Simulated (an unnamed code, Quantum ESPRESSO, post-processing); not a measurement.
Computed results, one entry a study.

## Nb chain with one atom pushed 1.0 Å aside at constant bond length: ballistic transmission

The cell holds 15 atoms: 15 Nb. Its edges and angles: a = 7.500 Å, b = 7.500 Å, c = 34.803 Å, α = 90.0°, β = 90.0°, γ = 90.0°. Regions: left lead, 7 atoms (7 Nb); channel, 1 atom (1 Nb); right lead, 7 atoms (7 Nb). Vacuum lies along a and b. The structure is stacked along c, and the current runs across the ab planes.

```yaml
method: plane-wave DFT, PBE, GBRV ultrasoft pseudopotentials (and 3 further levels or steps)
program: Quantum ESPRESSO 7.5, the unnamed code and post-processing
settings_of_one_run: cutoff 34 Ry, smearing, Marzari-Vanderbilt smearing, smearing width 0.01 Ry, SCF threshold 1.00e-7 Ry, gbrv-pbe-1.5 potentials, 1×1×3 k-mesh, mpi ranks 4, pools 1, omp threads 1
notes: The geometry is as built, not relaxed, and the leads are short. The chain ran without spin polarisation; chains of d metals can be magnetic.
conductance_from_t_at_the_fermi_level_a_cell: 5.15 G₀
lead_channels_per_spin: 6.00
the_same_conductance_by_dft: 5.11 G₀
```

The junction conducts 5.15 G₀ a cell at the Fermi level (PBE, GBRV ultrasoft). At the Fermi level the junction passes 86 % of what the leads offer.

Wall times in the study that this comes from, which may hold more runs than are used here (PBE, Nb, 15 atoms), on shared hosts:

| program | run | k-mesh | cutoff | hardware | wall time |
| --- | --- | --- | --- | --- | --- |
| unnamed code | SCF and transmission | 1×1×4 | 420 eV | 4 threads of Arm Neoverse V2 | 64 s |

Each time is that of one step. Some steps read the files of earlier runs, which need not all be listed here.

[Logs are printed without paths, hosts, clocks, repeated set-up lines and the standing remarks that a program may print on its own settings, such as how far it seeks lower states.]

[Hosts, paths, dates, database ids (printed as entryN), source tags and the programs' standing remarks are cut or masked in the printed files.]

[Maps of the electrostatic potential energy from the unnamed code leave out the sawtooth potential of an applied field or a dipole correction, so their vacuum need not be flat; planar profiles and work functions include it.]
